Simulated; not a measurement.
## GeCl2 (model cell, started as fluorite), mode at q = (0, -0.5, -0.5) of 78.3i cm⁻¹, pattern of space group no. 63: energy from the parent against largest atomic shift, fitted and tested on a withheld row

System: GeCl2 (model cell, started as fluorite), mode at q = (0, -0.5, -0.5) of 78.3i cm⁻¹, pattern of space group no. 63, 2 Ge and 4 Cl in the cell. Cell as run: a = 4.589, b = 4.589, c = 6.490 Å, angles 90.0, 90.0, 90.0°, 6 atoms. From the study “GeCl2 (model cell, started as fluorite): following an unstable mode”.

Method: DFT PBEsol, scalar-relativistic, plane waves, PAW. Settings shared by all rows: cutoff 420 eV. Each path keeps the symmetry of its pattern, so a lower phase may lie along a pattern not tried. The starting cell was built on a prototype and not taken from a measurement, so the phase need not exist.

Results; the value marked ? is withheld:

```csv
largest atomic shift (Å),energy from the parent (meV/atom)
0,0.00
0.04,?
0.08,-1.77
0.14,-5.10
0.22,-10.96
0.32,-17.03
0.45,-13.09
0.6,26.68
```

**Question.** Choose a law, fit it, and give the withheld energy from the parent (largest atomic shift = 0.04 Å).

**Law.** Measured from the parent, where it is zero, the energy is expanded in even powers of the amplitude, as for a mode whose two signs are alike. In symbols, E = c2 u² + c4 u⁴ + c6 u⁶, with energy from the parent in meV/atom.

**Fit.** Least squares on 6 rows gives c2 = -282.047, c4 = 1182.49 and c6 = -536.587.

```csv
largest atomic shift (Å),computed,fit,computed − fit
0.08,-1.77,-1.757,-0.013
0.14,-5.10,-5.078,-0.022
0.22,-10.96,-10.942,-0.018
0.32,-17.03,-17.058,0.028
0.45,-13.09,-13.081,-0.009
0.6,26.68,26.679,0.001
```

The quadratic term is negative, so the parent is unstable along this mode; the fit's minimum lies at u = 0.362 Å, 17.9 meV/atom down.

**Prediction.** At largest atomic shift = 0.04 Å the law predicts -0.448 meV/atom. The computed value is -0.45 meV/atom, within one unit of its last digit of the prediction. The row lies between zero, where the law vanishes, and the first fitted row, so this is an interpolation. The miss is of the size of the rounding of the printed values.

Wall times in the study that this comes from, which may hold more runs than are used here (PBEsol, GeCl2, cutoff 420 eV), all on 4 threads of Arm Neoverse V2, shared host:

| run | atoms | k-mesh | q-mesh | runs | wall time |
| --- | --- | --- | --- | --- | --- |
| SCF | 3 | 6×6×6 | – | 1 | 0.42 s |
| cell relaxation | 3 | 6×6×6 | – | 1 | 1.5 s |
| cell relaxation | 3 | 8×8×8 | – | 1 | 1.3 s |
| SCF | 3 | 8×8×8 | – | 1 | 0.59 s |
| DFPT phonons and Raman tensors | 3 | 8×8×8 | – | 1 | 85 s |
| DFPT phonons | 3 | 8×8×8 | 4×4×4 | 1 | 2.1 min |
| SCF | 12 | 6×6×2 | – | 22 | 3.4 to 8.7 s each |
| cell relaxation | 12 | 6×6×2 | – | 3 | 55 s to 3.8 min each |
| SCF | 6 | 6×6×4 | – | 18 | 1.4 to 5.2 s each |
| cell relaxation | 6 | 6×6×4 | – | 1 | 49 s |
| cell relaxation | 6 | 6×4×4 | – | 1 | 23 s |
| DFPT phonons and Raman tensors | 6 | 6×4×4 | – | 1 | 5.1 min |

[Logs are printed without paths, hosts, clocks, repeated set-up lines and the standing remarks that a program may print on its own settings, such as how far it seeks lower states.]

[Hosts, paths, dates, database ids (printed as entryN), source tags and the programs' standing remarks are cut or masked in the printed files.]
